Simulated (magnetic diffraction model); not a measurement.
## Which magnetic order? Sc2Ta6Co

Space group P-62m (no. 189), a = 7.7840 Å, c = 3.1930 Å.

| site | atom | x | y | z |
| --- | --- | --- | --- | --- |
| 3f | Ta | 0.4033 | 0 | 0 |
| 3g | Ta | 0.7349 | 0 | 1/2 |
| 1a | Co | 0 | 0 | 0 |
| 2d | Sc | 2/3 | 1/3 | 1/2 |

This is a made-up structure (elements placed in a structure type, unrelaxed), so the numbers test the method and describe no known phase.

Only Co is taken to order (form factors of Co2+); orders and moment sizes are assumed, and not adapted to the symmetry. Radiation: neutrons of λ = 2.567 Å, 3° to 85°; isotropic B of 0.21 Å² (Ta), 0.32 Å² (Co) and 0.38 Å² (Sc). Simulated constant-wavelength pattern: nuclear and magnetic terms add, the magnetic one as |2.695 fm × Σ f S⊥ exp(2πi Q·r) exp(−B s²)|², summed over all Q at one angle with the factor 1/(sin²θ cos θ). For collinear order S is the moment m, which repeats by lattice and centring translations R with the sign exp(−2πi k·R). Free-ion form factors, Sears's scattering lengths of 1992, no absorption; a label names one of the reflections at its angle. The strongest nuclear line in the range is 100, and lines under 0.2 are left out.

Above the ordering temperature:

```tsv
2θ (°)	index	I
21.95	(1 0 0)	17.7
38.51	(1 1 0)	8.2
44.77	(2 0 0)	1.4
47.40	(0 0 1)	9.2
52.82	(1 0 1)	2.1
60.50	(2 1 0)	56.4
62.66	(1 1 1)	100.0
67.24	(2 0 1)	71.2
69.67	(3 0 0)	71.5
80.25	(2 1 1)	36.9
82.53	(2 2 0)	9.6
```

Below it (cell unchanged):

```csv
2θ (°),I
21.95,19.5
38.51,8.7
44.77,1.7
47.40,9.4
52.82,2.9
60.50,56.7
62.66,100.5
67.24,71.6
69.67,71.6
80.25,37.3
82.53,9.6
```

**Question.** Find the propagation vector, then choose among these models:
A. collinear moments along [100], 1.52 μB on Co
B. collinear moments along [001], 1.52 μB on Co
C. collinear moments along [120], 1.52 μB on Co

No line moves, and magnetic intensity falls on nuclear lines such as the one at 21.95°, so the magnetic cell equals the chemical primitive cell: k = 0.

Magnetic intensity, observed (below minus above) and for each model:

| 2θ (°) | index | observed | A | B | C |
| --- | --- | --- | --- | --- | --- |
| 21.95 | (1 0 0) | 1.8 | 1.8 | 3.6 | 1.8 |
| 38.51 | (1 1 0) | 0.5 | 0.5 | 1.0 | 0.5 |
| 44.77 | (2 0 0) | 0.4 | 0.4 | 0.7 | 0.4 |
| 52.82 | (1 0 1) | 0.8 | 0.8 | 0.2 | 0.8 |
| 60.50 | (2 1 0) | 0.3 | 0.3 | 0.7 | 0.3 |

Models A and C match alike on every line, so these data can't choose among them (such ties are often domains of one structure): a powder sees only the angle between collinear moments and the unique axis of a uniaxial spin configuration, and no direction at all where the configuration is cubic.

The structure used: k = (0 0 0), collinear moments along [120], 1.52 μB on Co.

[Logs are printed without paths, hosts, clocks, repeated set-up lines and the standing remarks that a program may print on its own settings, such as how far it seeks lower states.]
